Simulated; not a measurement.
Computed results, one entry a study. Some values are withheld and marked by numbers in brackets.

## Stack of 1T-GeTe2 under 1T-VSeTe, upper layer turned by 180° in a perpendicular field

The cell holds 6 atoms: 3 Te, 1 Ge, 1 V and 1 Se. Its edges and angles: a = 3.679 Å, b = 3.679 Å, c = 28.081 Å, α = 90.0°, β = 90.0°, γ = 120.0°. Regions: layer 1: 1T-GeTe2, 3 atoms (2 Te and 1 Ge); layer 2: 1T-VSeTe, 3 atoms (1 Te, 1 V and 1 Se). Vacuum lies along c.

```xyz
6
Lattice="3.6792 0.0000 0.0000 -1.8396 3.1862 0.0000 0.0000 0.0000 28.0806" Properties=species:S:1:pos:R:3
Te    1.8396    1.0621    9.0000
Ge    0.0000    0.0000   10.8313
Te    0.0000    2.1242   12.6581
Te    1.8396    1.0621   15.8212
V     0.0000    2.1242   17.7352
Se    0.0000    0.0000   19.0806
```

- method: plane-wave DFT, PBE+U-D4, built-in PAW (and 2 further levels or steps)
- program: unnamed code
- settings of one run: cutoff 420 eV, 18×18×1 k-mesh, smearing width 0.02585 eV, collinear spin, 2 layers, stack of 1T-GeTe2 under 1T-VSeTe, upper layer turned by 180°, PAW set soft 2, Hubbard terms V d U_eff 3 eV, starting moments 0.01 0 0 -0.16 1.88 -0.17 μB
- cost: 11 runs, 2.2 h in all on 4 threads of Arm Neoverse V1, shared host (the runs of this entry)
- notes: The program’s warnings: filled band counts differ across k points, stability check not made and vacuum below Fermi. There is no gap over 0.03 eV, with or without the field. Spin-orbit coupling is left out, which matters for the bands of elements this heavy.
- gap without field: none
- work function, upper face: 5.87 eV
- step between the vacuum levels: [1]
- equivalent conductor thickness, atoms held: 12.5 Å
- equivalent conductor thickness, atoms relaxed: 12.5 Å

Fill in the bracketed values.

[1] step between the vacuum levels (1T-GeTe2 under 1T-VSeTe, AA'): 1.20 eV. The two faces differ: the vacuum level above lies 1.20 eV higher than the one below.

[Logs are printed without paths, hosts, clocks, repeated set-up lines and the standing remarks that a program may print on its own settings, such as how far it seeks lower states.]

[Hosts, paths, dates, database ids (printed as entryN), source tags and the programs' standing remarks are cut or masked in the printed files.]

[Maps of the electrostatic potential energy from the program leave out the sawtooth potential of an applied field or a dipole correction, so their vacuum need not be flat; planar profiles and work functions include it.]
